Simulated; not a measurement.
# 1T-FeI2 monolayer in a perpendicular field, part 2 of 3

Aim: how the 1T-FeI2 monolayer screens a field along its normal, and what the field does to its bands. A positive field points along +c.

Plane-wave DFT, PBE-D3(BJ), built-in PAW (the session's first sound run).

So far. Step 2 (Relaxing the slab): The lattice constant a goes from 3.708 to 3.962 Å.

## (3) Single point, field 0

A sawtooth potential applies the field, turning back in the middle of the vacuum. With the dipole correction the typed value is the field outside the slab. The induced dipole is small, so the SCF threshold is tight.

The cell differs from the one that the last finished run ended in (c 37.371 → 21.261 Å).

input.yaml

```yaml
crystal:
  lattice:
    - [3.9617202849, 0.0, 0.0]
    - [-1.9808601425, 3.4309504094, 0.0]
    - [0.0, 0.0, 21.2610007789]
  atoms:
    - { symbol: I, position: [0.6666666667, 0.3333333333, 0.4233102709], spin: 0.16 }
    - { symbol: Fe, position: [0.0, 0.0, 0.5], spin: 3.43 }
    - { symbol: I, position: [0.3333333333, 0.6666666667, 0.5766897291], spin: 0.16 }
magnetization:
  spin_polarized: true
kpoints:
  mp_grid: { grid: [18, 18, 1] }
  band_path:
    path: [[0, 0, 0], [0.5, 0, 0], [0.33333333, 0.33333333, 0], [0, 0, 0]]
    npoints: 16
hamiltonian:
  xc: pbe
  dispersion: d3bj
scf:
  occupations: { method: fermi_dirac, width: 0.02585 }
  convergence: { dr2_threshold: 1.0e-10 }
efield:
  axis: 3
  dipole_correction: true
  ramp_position: 0.97
  ramp_width: 0.06
  amplitude: 0
output:
  dos: { projected: true, e_range: [-6, 5] }
  bader: true
  write_potential: true
  write_density: true
  volumetric_format: npy
  elf: true
```

Run with:

```sh
dft run input.yaml --threads 4 --pin off --max-ram 6144MiB --backend cpu --events-out ev --progress --plain --runs-dir out
```

Numbers of over 12 decimals in the logs are rounded to 6 here.

Log:

```text
[...]
Crystal: 3 atoms, lattice volume = 288.989 Å³
Basis set: ecut = 420 eV, 5723 PW (Γ)
Bands: 33, of which v1, the nominal top of the filled ones, is band 25 counted from 1 (24 counted from 0)
Symmetry: 6 space group operations
k-points: 37 of 324 (time reversal used)
[...]
Starting moments: Σ|m| = 3.75 μB on 3 of 3 sites
[...]
SCF iter   1: F=—  HF=-19506.696662 eV  |F-HF|=—  |Δ(HF+E_count)|=         —  Δρ=1.33e-2 (↑1.33e-2 ↓8.11e-3)  dr2=4.23e-1  dr2_m=2.36e-1  M=4.000 μB ∫|m|=4.010 μB  β_m=1.00  ethr=8.12e-4  p=0.000 e·Å  D=4.59e-14 V/Å  ΔV_dip=-0.00 eV  dr2_dipole=3.18e-10  V_vac-E_F(+/−)=4.99/4.99 eV  ⟨swp⟩=1.8  Hψ=17941  notcnv=0
[...]
efield: sawtooth ramp at fractional position 0.9700 (set: `efield.ramp_position`, or a place that a band, a saddle search or an elastic batch's reference lends), width 0.0600; the density the first Hamiltonian is built on has a dipole p = 0.000 e·Å; the dipole correction subtracts the counter field D = 4.59e-14 V/Å, which shifts the + side's vacuum level by -0.00 eV against the − side's; the planar-averaged density in the ramp window peaks in size at 1.7e-5 e/Å³
[...]
SCF iter   2: F=—  HF=-19507.000591 eV  |F-HF|=—  |Δ(HF+E_count)|=   3.04e-1  Δρ=3.56e-3 (↑2.74e-3 ↓3.56e-3)  dr2=5.31e-2  dr2_m=1.65e-3  M=4.000 μB ∫|m|=4.025 μB  β_m=0.34  ethr=8.12e-4  p=0.000 e·Å  D=4.21e-6 V/Å  ΔV_dip=-0.00 eV  dr2_dipole=2.94e-11  V_vac-E_F(+/−)=4.62/4.62 eV  ⟨swp⟩=3.7  Hψ=5481  notcnv=0  defer=38
density mixer auto → msr1: a metal under ldos (density of states about μ 1.11 of a free-electron gas's, 54 screened modes)
SCF iter   3: F=—  HF=-19507.251252 eV  |F-HF|=—  |Δ(HF+E_count)|=   2.51e-1  Δρ=3.65e-3 (↑3.65e-3 ↓2.36e-3)  dr2=3.56e-2  dr2_m=8.73e-3  M=4.000 μB ∫|m|=4.031 μB  β_m=0.55  ethr=1.06e-4  p=0.000 e·Å  D=1.08e-5 V/Å  ΔV_dip=-0.00 eV  dr2_dipole=2.67e-9  V_vac-E_F(+/−)=4.56/4.56 eV  ⟨swp⟩=3.8  Hψ=5619  notcnv=0  defer=152
[...]
SCF iter  13: F=-19507.388543 eV  HF=-19507.388543 eV  |F-HF|=2.91e-11  |Δ(HF+E_count)|=  4.00e-11  Δρ=3.08e-8 (↑3.08e-8 ↓1.94e-8)  dr2=2.27e-12  dr2_m=1.08e-12  M=4.000 μB ∫|m|=4.027 μB  ethr=1.00e-12  p=0.000 e·Å  D=2.74e-8 V/Å  ΔV_dip=-0.00 eV  dr2_dipole=2.16e-14  V_vac-E_F(+/−)=4.87/4.87 eV  ⟨swp⟩=10.1  Hψ=10460  notcnv=0
[...]
SCF 1 converged in 13 iterations: F = -19507.388543 eV  dr2 = 2.27e-12
[...]
the search or the solves at the SCF's close seem to have found levels that the self-consistency loop had missed (the run counts 2). By its estimate they hold under 1e-12 electrons; where the run keeps them, the occupations were computed again with them
[...]
NSCF: frozen V_eff on 49 k-points
efield: sawtooth ramp at fractional position 0.9700 (kept from the solve that this one continues, or follows in the run), width 0.0600; the density the first Hamiltonian is built on has a dipole p = 0.000 e·Å; the dipole correction subtracts the counter field D = 2.74e-8 V/Å, which shifts the + side's vacuum level by -0.00 eV against the − side's; the planar-averaged density in the ramp window peaks in size at 1.6e-5 e/Å³
SCF converged after 13 iterations
Magnetization: 4.0000 μB (27.0000 up, 23.0000 down)
Absolute magnetization: 4.0283 μB (∫|ρ↑−ρ↓|, with the PAW one-centre terms)
[...]
Per-site moments (μB) at R_I (Å): [(0.162522, 1.158697), (3.429323, 1.158697), (0.162522, 1.158697)]
Free energy (F): -19507.388543 eV
[...]
Internal energy: -19507.383090 eV  (E = F + TS)
E sigma→0 (E₀):  -19507.385817 eV
Entropy (-TS):   -0.005454 eV (-1.818 meV/atom)
Fermi energy:    -0.726692 eV
Dipole field:    D = -0.000000 V/Å  (p = -0.000000 e·Å, saw-weighted, corrected)
Work function:   Φ+ = 4.8742 eV   Φ− = 4.8742 eV
Levels:          The Fermi level and band energies are counted from a zero that moves with the ramp; work functions are not
[...]
--- Band table (eV; the first three rows and the last of 74) ---
  k-point 0 ↑: bands = [... 21 lower, -3.7188, -2.9896, -1.9265, -1.9265, -1.0628, -1.0628, 2.4105, 3.3154, ... 4 higher]
  k-point 1 ↑: bands = [... 21 lower, -3.7245, -2.9530, -2.0678, -1.9575, -1.2021, -1.0816, 2.5324, 3.4921, ... 4 higher]
  k-point 2 ↑: bands = [... 21 lower, -3.7319, -2.8628, -2.4000, -2.0502, -1.5435, -1.1283, 2.8217, 3.7844, ... 4 higher]
  k-point 36 ↓: bands = [... 21 lower, -3.3250, -0.5814, -0.5814, -0.4061, 0.4062, 0.4062, 3.2031, 4.9632, ... 4 higher]
--- Bader charges: 3 sites ---
  site symbol  charge [e]  shift [e]    m [muB]
     0      I     -0.4335     0.0007     0.2661
     1     Fe      0.8670     0.0014     3.4678
     2      I     -0.4335     0.0007     0.2661
  estimated error of the sums over rays = 5.2e-4 e
```

Elapsed: 17 s, on 4 threads of AMD EPYC 9R45, shared host; peak memory 1.1 GiB; 66 s of CPU time.

The column dr2 measures how far the density is from self-consistency, as an energy; F and HF (Harris–Foulkes) agree once it is small.

This step gave:

```yaml
energy_at_zero_smearing: -19507.3858 eV
site_moments: 0.1625, 3.429, 0.1625 μB
work_function_upper_face: 4.874 eV
dipole_along_the_normal: -2.19e-7 e·Å
```

Running mean over a fixed 2.5 Å (it still follows the layers) of the planar mean; the ramp of the sawtooth is left out. The electron's electrostatic potential energy less the Fermi level by z:

| z (Å) | electron's electrostatic potential energy less the Fermi level (eV) |
| --- | --- |
| 2.95 | 4.87 |
| 3.40 | 4.87 |
| 3.84 | 4.87 |
| 4.13 | 4.87 |
| 4.58 | 4.87 |
| 5.02 | 4.87 |
| 5.46 | 4.86 |
| 5.91 | 4.84 |
| 6.20 | 4.79 |
| 6.64 | 4.57 |
| 7.09 | 3.81 |
| 7.53 | 2.59 |
| 7.97 | 1.37 |
| 8.42 | -0.00796 |
| 8.71 | -0.921 |
| 9.15 | -2.39 |
| 9.60 | -3.64 |
| 10.04 | -4.11 |
| 10.48 | -4.33 |
| 10.78 | -4.33 |
| 11.22 | -4.11 |
| 11.66 | -3.64 |
| 12.11 | -2.39 |
| 12.55 | -0.921 |
| 12.85 | -0.00796 |
| 13.29 | 1.37 |
| 13.73 | 2.59 |
| 14.17 | 3.81 |
| 14.62 | 4.57 |
| 15.06 | 4.79 |
| 15.36 | 4.84 |
| 15.80 | 4.86 |
| 16.24 | 4.87 |
| 16.68 | 4.87 |
| 17.13 | 4.87 |
| 17.42 | 4.87 |
| 17.87 | 4.87 |
| 18.31 | 4.87 |

The density of states has structure finer than the step of the table below, so its rows give means over 0.2 eV, whole bins alone (the curve runs from -6 to 1.99 eV). Peaks (eV: height): total -4.57: 8.15, -4.07: 8.95, -2.99: 11.0, -2.75: 8.01, -2.44: 8.44, 0.15: 10.5, 0.51: 8.88; up -4.57: 6.95, -4.07: 8.18, -3.99: 5.66, -3.93: 6.25, -2.99: 9.54, -2.75: 5.18, -0.87: 5.02; down -4.40: 4.32, -2.50: 5.36, -0.24: 4.26, 0.15: 10.5, 0.51: 8.88, 1.06: 4.76, 1.31: 6.72.

The density of states by energy, zero at the Fermi level; means over each step; values in states/eV a cell:

| energy (eV) | total | up | down |
| --- | --- | --- | --- |
| -5.8 | 0 | 0 | 0 |
| -5.6 | 0.274 | 0.274 | 0 |
| -5.4 | 0.794 | 0.794 | 0 |
| -5.2 | 1.81 | 1.36 | 0.445 |
| -5.0 | 2.11 | 1.29 | 0.824 |
| -4.8 | 2.65 | 1.30 | 1.35 |
| -4.6 | 4.73 | 3.52 | 1.21 |
| -4.4 | 3.36 | 1.08 | 2.29 |
| -4.2 | 3.55 | 1.72 | 1.82 |
| -4.0 | 6.35 | 5.63 | 0.722 |
| -3.8 | 2.15 | 1.56 | 0.591 |
| -3.6 | 1.59 | 1.01 | 0.578 |
| -3.4 | 2.60 | 1.67 | 0.926 |
| -3.2 | 5.89 | 3.68 | 2.21 |
| -3.0 | 7.20 | 5.44 | 1.75 |
| -2.8 | 5.36 | 2.88 | 2.49 |
| -2.6 | 5.51 | 2.17 | 3.33 |
| -2.4 | 6.62 | 2.73 | 3.88 |
| -2.2 | 4.11 | 2.16 | 1.94 |
| -2.0 | 3.14 | 1.36 | 1.78 |
| -1.8 | 1.55 | 0.763 | 0.788 |
| -1.6 | 0.796 | 0.410 | 0.386 |
| -1.4 | 1.13 | 0.842 | 0.289 |
| -1.2 | 2.87 | 2.64 | 0.227 |
| -1.0 | 2.56 | 2.50 | 0.0582 |
| -0.8 | 2.30 | 2.30 | 0 |
| -0.6 | 1.68 | 1.68 | 0 |
| -0.4 | 1.57 | 0.576 | 0.990 |
| -0.2 | 2.93 | 0 | 2.93 |
| 0.0 | 2.63 | 0 | 2.63 |
| 0.2 | 2.69 | 0 | 2.69 |
| 0.4 | 4.08 | 0 | 4.08 |
| 0.6 | 0.844 | 0 | 0.844 |
| 0.8 | 0 | 0 | 0 |
| 1.0 | 2.81 | 0 | 2.81 |
| 1.2 | 3.16 | 0 | 3.16 |
| 1.4 | 4.04 | 0 | 4.04 |
| 1.6 | 0.0920 | 0 | 0.0920 |
| 1.8 | 0 | 0 | 0 |

Projected DOS per atom over height of the atomic layer and energy from the Fermi level. Layers: I Fe I from below.

Values in states/eV, 22 rows by 3 columns, each cell a mean:
```
0.00 0.00 0.00
0.35 1.79 0.35
0.35 2.17 0.35
0.01 0.18 0.01
0.06 2.77 0.06
0.13 3.16 0.13
0.20 1.59 0.20
0.77 0.52 0.77
0.97 0.75 0.97
0.45 0.25 0.45
0.83 0.24 0.83
1.61 0.87 1.61
2.03 2.10 2.03
1.39 3.40 1.39
1.18 2.13 1.18
0.50 0.72 0.50
1.28 3.22 1.28
1.27 0.85 1.27
1.35 0.82 1.35
0.70 0.56 0.70
0.22 0.20 0.22
0.00 0.00 0.00
```
Columns: height of the atomic layer (Å) from 9 to 12.3; rows upwards: energy from the Fermi level (eV) from -5.96 to 1.96.

Projected DOS per atom, spin up over height of the atomic layer and energy from the Fermi level. Layers: I Fe I from below.

Values in states/eV, 22 rows by 3 columns, each cell a mean:
```
0.00 0.00 0.00
0.00 0.00 0.00
0.00 0.00 0.00
0.00 0.00 0.00
0.00 0.00 0.00
0.00 0.00 0.00
0.17 0.09 0.17
0.77 0.52 0.77
0.91 0.74 0.91
0.32 0.20 0.32
0.32 0.15 0.32
0.73 0.56 0.73
0.60 1.35 0.60
0.51 3.12 0.51
0.44 1.97 0.44
0.24 0.66 0.24
0.88 3.16 0.88
0.35 0.65 0.35
0.89 0.55 0.89
0.45 0.40 0.45
0.22 0.20 0.22
0.00 0.00 0.00
```
Columns: height of the atomic layer (Å) from 9 to 12.3; rows upwards: energy from the Fermi level (eV) from -5.96 to 1.96.

Projected DOS per atom, spin down over height of the atomic layer and energy from the Fermi level. Layers: I Fe I from below.

Ten even steps from '0' (0.00 states/eV) to '9' (3.16 states/eV), each cell a mean:
```
000
151
161
000
080
090
040
000
000
000
101
202
424
202
202
000
101
202
101
000
000
000
```
Columns: height of the atomic layer (Å) from 9 to 12.3; rows upwards: energy from the Fermi level (eV) from -5.96 to 1.96.

Deep bands are left out, so band numbers here count from the lowest band kept and differ from the log's. Electronic bands along the path, in eV, zero at the Fermi level; # counts the bands kept:

| point | up #8 | up #9 | up #10 | up #11 | down #7 | down #8 | down #9 | down #10 |
| --- | --- | --- | --- | --- | --- | --- | --- | --- |
| Γ | -1.20 | -1.20 | -0.34 | -0.34 | -0.32 | -0.32 | 0.24 | 1.54 |
| halfway | -2.24 | -1.77 | -1.32 | -0.53 | -0.31 | 0.10 | 0.50 | 1.06 |
| M | -2.76 | -2.56 | -0.91 | -0.61 | -0.41 | 0.17 | 0.45 | 1.32 |
| halfway | -2.65 | -2.46 | -1.11 | -0.95 | -0.08 | 0.17 | 0.40 | 1.06 |
| K | -2.51 | -2.51 | -1.19 | -1.19 | 0.15 | 0.15 | 0.32 | 1.13 |
| halfway | -2.47 | -1.93 | -1.12 | -0.93 | -0.11 | 0.06 | 0.51 | 1.02 |
| Γ | -1.20 | -1.20 | -0.34 | -0.34 | -0.32 | -0.32 | 0.24 | 1.54 |

Spin density in the ca plane at fractional y = 0.000, with atoms of Fe within 0.2 Å of it.

Ten even steps from '0' (0.0 e/Å³) to '9' (6.4 e/Å³), each cell a mean:
```
00000000000000000000000264100000000000000000
00000000000000000000000000000000000000000000
00000000000000000000000000000000000000000000
00000000000000000000000000000000000000000000
00000000000000000000000000000000000000000000
00000000000000000000000000000000000000000000
00000000000000000000000000000000000000000000
00000000000000000000000000000000000000000000
00000000000000000000000121000000000000000000
00000000000000000000000397100000000000000000
```
Columns run along c (16.0 Å, from fractional 0.09 to 0.84 of the cell), rows up along a (4.0 Å). Atoms in or near the plane, at fractional coordinates: Fe at (0.50, 0.00).

Valence density in the ca plane at fractional y = 0.000, with atoms of Fe within 0.2 Å of it. It is the smooth field of the valence electrons, not physical close to the nuclei.

Ten steps, logarithmic in the rise over the least value, from '0' (0 e/Å³) to '9' (27 e/Å³), each cell a mean:
```
00000000000000000000002798510000000000000000
00000000000000000000011344210000000000000000
00000000000000000001111111111100000000000000
00000000000000000011111000111110000000000000
00000000000000000011111000111111000000000000
00000000000000000011111000111111000000000000
00000000000000000001111000111110000000000000
00000000000000000000011122111000000000000000
00000000000000000000002576310000000000000000
00000000000000000000013799510000000000000000
```
Columns run along c (16.0 Å, from fractional 0.09 to 0.84 of the cell), rows up along a (4.0 Å). Atoms in or near the plane, at fractional coordinates: Fe at (0.50, 0.00).

ELF in the ca plane at fractional y = 0.000, with atoms of Fe within 0.2 Å of it. It is the smooth field of the valence electrons, not physical close to the nuclei.

Ten even steps from '0' (0.00) to '9' (0.83), each cell a mean:
```
00000000000000000000112687411100000000000000
00000000000000000123321243223321100000000000
00000000000000013466763111246765320000000000
00000000000000135788886312478888642000000000
00000000000000247888887312578888853100000000
00000000000000146888886312578888752100000000
00000000000000124678875211367887531000000000
00000000000000001245542121134543210000000000
00000000000000000011211465312110000000000000
00000000000000000000112798411000000000000000
```
Columns run along c (16.0 Å, from fractional 0.09 to 0.84 of the cell), rows up along a (4.0 Å). Atoms in or near the plane, at fractional coordinates: Fe at (0.50, 0.00).

The work function of the upper face is 4.87 eV.

## (4) Single point, field 0.05 V/Å

Changes to input.yaml since step 3:

```diff
@@ -27,6 +27,4 @@
   ramp_width: 0.06
-  amplitude: 0
+  amplitude: 0.05
 output:
-  dos: { projected: true, e_range: [-6, 5] }
-  bader: true
   write_potential: true
@@ -34,2 +32 @@
   volumetric_format: npy
-  elf: true
```

Log:

```text
[...]
Crystal: 3 atoms, lattice volume = 288.989 Å³
Basis set: ecut = 420 eV, 5723 PW (Γ)
Bands: 33, of which v1, the nominal top of the filled ones, is band 25 counted from 1 (24 counted from 0)
Symmetry: 6 space group operations
k-points: 37 of 324 (time reversal used)
[...]
Starting moments: Σ|m| = 3.75 μB on 3 of 3 sites
[...]
k-point 1 ↑: bands = [... 21 lower, -3.7247, -2.9530, -2.0680, -1.9576, -1.2021, -1.0817, 2.5297, 3.4911, ... 4 higher]
  k-point 2 ↑: bands = [... 21 lower, -3.7320, -2.8629, -2.4002, -2.0504, -1.5436, -1.1284, 2.8179, 3.7582, ... 4 higher]
  k-point 36 ↓: bands = [... 21 lower, -3.3182, -0.5818, -0.5812, -0.4062, 0.4058, 0.4063, 3.2029, 4.9563, ... 4 higher]
[key lines of the parts left out:]
SCF converged after 13 iterations
Magnetization: 4.0000 μB (27.0000 up, 23.0000 down)
Free energy (F): -19507.389056 eV
Fermi energy:    -0.726801 eV
Dipole field:    D = 0.012840 V/Å  (p = 0.020506 e·Å, saw-weighted, corrected)
```

The job ended after 14 s (4 threads; peak memory 1.1 GiB).

The dipole is 0.0205 e·Å.

## (5) Atoms held, field -0.05 V/Å

Changes to input.yaml since step 4:

```diff
@@ -27,3 +27,3 @@
   ramp_width: 0.06
-  amplitude: 0.05
+  amplitude: -0.05
 output:
```

Log:

```text
[...]
Crystal: 3 atoms, lattice volume = 288.989 Å³
Basis set: ecut = 420 eV, 5723 PW (Γ)
Bands: 33, of which v1, the nominal top of the filled ones, is band 25 counted from 1 (24 counted from 0)
Symmetry: 6 space group operations
k-points: 37 of 324 (time reversal used)
[...]
Starting moments: Σ|m| = 3.75 μB on 3 of 3 sites
[...]
k-point 1 ↑: bands = [... 21 lower, -3.7247, -2.9530, -2.0680, -1.9576, -1.2021, -1.0817, 2.5297, 3.4911, ... 4 higher]
  k-point 2 ↑: bands = [... 21 lower, -3.7320, -2.8629, -2.4002, -2.0504, -1.5436, -1.1284, 2.8179, 3.7582, ... 4 higher]
  k-point 36 ↓: bands = [... 21 lower, -3.3182, -0.5818, -0.5812, -0.4062, 0.4058, 0.4063, 3.2029, 4.9563, ... 4 higher]
[key lines of the parts left out:]
SCF converged after 13 iterations
Magnetization: 4.0000 μB (27.0000 up, 23.0000 down)
Free energy (F): -19507.389056 eV
Fermi energy:    -0.726802 eV
Dipole field:    D = -0.012840 V/Å  (p = -0.020506 e·Å, saw-weighted, corrected)
```

The job ended after 13 s (4 threads; peak memory 1.1 GiB; 51 s of CPU time).

The dipole is -0.0205 e·Å.

## (6) Atoms held, field 0.1 V/Å

Changes to input.yaml since step 5:

```diff
@@ -27,3 +27,3 @@
   ramp_width: 0.06
-  amplitude: -0.05
+  amplitude: 0.1
 output:
```

Log:

```text
[...]
Crystal: 3 atoms, lattice volume = 288.989 Å³
Basis set: ecut = 420 eV, 5723 PW (Γ)
Bands: 33, of which v1, the nominal top of the filled ones, is band 25 counted from 1 (24 counted from 0)
Symmetry: 6 space group operations
k-points: 37 of 324 (time reversal used)
[...]
Starting moments: Σ|m| = 3.75 μB on 3 of 3 sites
[...]
k-point 1 ↑: bands = [... 21 lower, -3.7250, -2.9533, -2.0685, -1.9581, -1.2024, -1.0819, 2.5212, 3.4865, ... 4 higher]
  k-point 2 ↑: bands = [... 21 lower, -3.7324, -2.8632, -2.4006, -2.0508, -1.5438, -1.1287, 2.8063, 3.6856, ... 4 higher]
  k-point 36 ↓: bands = [... 21 lower, -3.3116, -0.5824, -0.5813, -0.4066, 0.4051, 0.4063, 3.2023, 4.9484, ... 4 higher]
[key lines of the parts left out:]
SCF converged after 14 iterations
Magnetization: 4.0000 μB (27.0000 up, 23.0000 down)
Free energy (F): -19507.390594 eV
Fermi energy:    -0.727151 eV
Dipole field:    D = 0.025685 V/Å  (p = 0.041020 e·Å, saw-weighted, corrected)
```

Elapsed: 14 s, on 4 threads; peak memory 1.1 GiB; 52 s of CPU time.

The dipole is 0.0410 e·Å.

## (7) Atoms held, field 0.2 V/Å

Changes to input.yaml since step 6:

```diff
@@ -27,3 +27,3 @@
   ramp_width: 0.06
-  amplitude: 0.1
+  amplitude: 0.2
 output:
```

Log:

```text
[...]
Crystal: 3 atoms, lattice volume = 288.989 Å³
Basis set: ecut = 420 eV, 5723 PW (Γ)
Bands: 33, of which v1, the nominal top of the filled ones, is band 25 counted from 1 (24 counted from 0)
Symmetry: 6 space group operations
k-points: 37 of 324 (time reversal used)
[...]
Starting moments: Σ|m| = 3.75 μB on 3 of 3 sites
[...]
k-point 1 ↑: bands = [... 21 lower, -3.7266, -2.9543, -2.0704, -1.9601, -1.2033, -1.0828, 2.4836, 3.3366, ... 4 higher]
  k-point 2 ↑: bands = [... 21 lower, -3.7339, -2.8644, -2.4025, -2.0528, -1.5448, -1.1296, 2.7531, 3.4629, ... 4 higher]
  k-point 36 ↓: bands = [... 21 lower, -3.2991, -0.5843, -0.5822, -0.4080, 0.4031, 0.4054, 3.1997, 4.9296, ... 4 higher]
[key lines of the parts left out:]
SCF converged after 14 iterations
Magnetization: 4.0000 μB (27.0000 up, 23.0000 down)
Free energy (F): -19507.396748 eV
Fermi energy:    -0.728542 eV
Dipole field:    D = 0.051379 V/Å  (p = 0.082056 e·Å, saw-weighted, corrected)
```

Run time: 14 s. Hardware: 4 threads; peak memory 1.1 GiB; 55 s of CPU time.

The dipole is 0.0821 e·Å.

## (8) Atoms held, field 0.3 V/Å

Changes to input.yaml since step 7:

```diff
@@ -27,4 +27,6 @@
   ramp_width: 0.06
-  amplitude: 0.2
+  amplitude: 0.3
 output:
+  dos: { projected: true, e_range: [-6, 5] }
+  bader: true
   write_potential: true
@@ -32 +34,2 @@
   volumetric_format: npy
+  elf: true
```

Log:

```text
[...]
Crystal: 3 atoms, lattice volume = 288.989 Å³
Basis set: ecut = 420 eV, 5723 PW (Γ)
Bands: 33, of which v1, the nominal top of the filled ones, is band 25 counted from 1 (24 counted from 0)
Symmetry: 6 space group operations
k-points: 37 of 324 (time reversal used)
[...]
Starting moments: Σ|m| = 3.75 μB on 3 of 3 sites
[...]
k-point 36 ↓: bands = [... 21 lower, -3.2874, -0.5872, -0.5840, -0.4103, 0.4001, 0.4035, 3.1953, 4.9064, ... 4 higher]
--- Bader charges: 3 sites ---
  site symbol  charge [e]  shift [e]    m [muB]
     0      I     -0.4498     0.0007     0.2610
     1     Fe      0.8668     0.0014     3.4677
     2      I     -0.4169     0.0007     0.2713
  estimated error of the sums over rays = 5.2e-4 e
[key lines of the parts left out:]
SCF converged after 14 iterations
Magnetization: 4.0000 μB (27.0000 up, 23.0000 down)
Free energy (F): -19507.407007 eV
Fermi energy:    -0.730878 eV
Dipole field:    D = 0.077092 V/Å  (p = 0.123121 e·Å, saw-weighted, corrected)
```

Wall time 18 s (4 threads); peak memory 1.1 GiB; 69 s of CPU time.

The dipole is 0.123 e·Å.

[end of part 2 of 3]

[Logs are printed without paths, hosts, clocks, repeated set-up lines and the standing remarks that a program may print on its own settings, such as how far it seeks lower states.]

[Hosts, paths, dates, database ids (printed as entryN), source tags and the programs' standing remarks are cut or masked in the printed files.]

[Maps of the electrostatic potential energy from the program leave out the sawtooth potential of an applied field or a dipole correction, so their vacuum need not be flat; planar profiles and work functions include it.]
